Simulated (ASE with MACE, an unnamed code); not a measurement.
**A faulty run on liquid Sn at 1073 K (128 atoms)**

Program: the unnamed code. The cell: 128 Sn.

input.yaml reads:

```yaml
crystal:
  lattice:
    - [15.60445, 0.0, 0.0]
    - [0.0, 15.60445, 0.0]
    - [0.0, 0.0, 15.60445]
  atoms:
    - { symbol: Sn, position: [0.52283, 0.87778, 0.2273] }
    - { symbol: Sn, position: [0.08414, 0.97355, 0.6818] }
    - { symbol: Sn, position: [0.70209, 0.75108, 0.46189] }
    - { symbol: Sn, position: [0.38265, 0.99142, 0.04941] }
    - { symbol: Sn, position: [0.53501, 0.42153, 0.88825] }
    - { symbol: Sn, position: [0.13006, 0.3489, 0.90873] }
    - { symbol: Sn, position: [0.79316, 0.29215, 0.65338] }
    - { symbol: Sn, position: [0.30785, 0.2997, 0.97843] }
    - { symbol: Sn, position: [0.36046, 0.65133, 0.7717] }
    - { symbol: Sn, position: [0.52291, 0.58837, 0.98529] }
    - { symbol: Sn, position: [0.99542, 0.40896, 0.44339] }
    - { symbol: Sn, position: [0.47656, 0.15357, 0.99902] }
    - { symbol: Sn, position: [0.99696, 0.06554, 0.93129] }
    - { symbol: Sn, position: [0.11161, 0.24907, 0.13419] }
    - { symbol: Sn, position: [0.37644, 0.5362, 0.32058] }
    - { symbol: Sn, position: [0.57001, 0.63941, 0.36785] }
    - { symbol: Sn, position: [0.55306, 0.54171, 0.67849] }
    - { symbol: Sn, position: [0.23989, 0.69512, 0.22826] }
    [... 104 atom lines left out ...]
    - { symbol: Sn, position: [0.70454, 0.86287, 0.09055] }
    - { symbol: Sn, position: [0.98682, 0.32273, 0.62034] }
    - { symbol: Sn, position: [0.34898, 0.49698, 0.67046] }
    - { symbol: Sn, position: [0.96711, 0.45358, 0.7462] }
    - { symbol: Sn, position: [0.11344, 0.07756, 0.51563] }
    - { symbol: Sn, position: [0.79044, 0.41757, 0.4121] }
kpoints:
  mp_grid: { grid: [1, 1, 1] }
hamiltonian:
  xc: pbe
scf:
  max_iter: 50
output:
  forces: true
```

Run with:

```bash
dft run input.yaml --threads 4 --pin off --max-ram 15872MiB --backend cpu --events-out ev --progress --plain --runs-dir out
```

Output:

```text
Error: YAML parse error: `scf.occupations.method` is required: fixed only where the cell keeps a band gap throughout the run, explicit beside scf.occupations.values (under evaluate: without them), else a smearing such as fermi_dirac (scf.occupations.width is optional; its entry in the input reference gives the default)
```

It took 0.03 s on 4 threads of Arm Neoverse V1, shared host; peak memory 0.022 GiB.

What is at fault here, and what would mend it?

No occupation method: scf.occupations.method removed and scf.occupations.width removed.

The fix is to set scf.occupations.method back to "fermi_dirac" and set scf.occupations.width back to 0.1.

The program refused it before any cycle.

[Logs are printed without paths, hosts, clocks, repeated set-up lines and the standing remarks that a program may print on its own settings, such as how far it seeks lower states.]

[Hosts, paths, dates, database ids (printed as entryN), source tags and the programs' standing remarks are cut or masked in the printed files.]
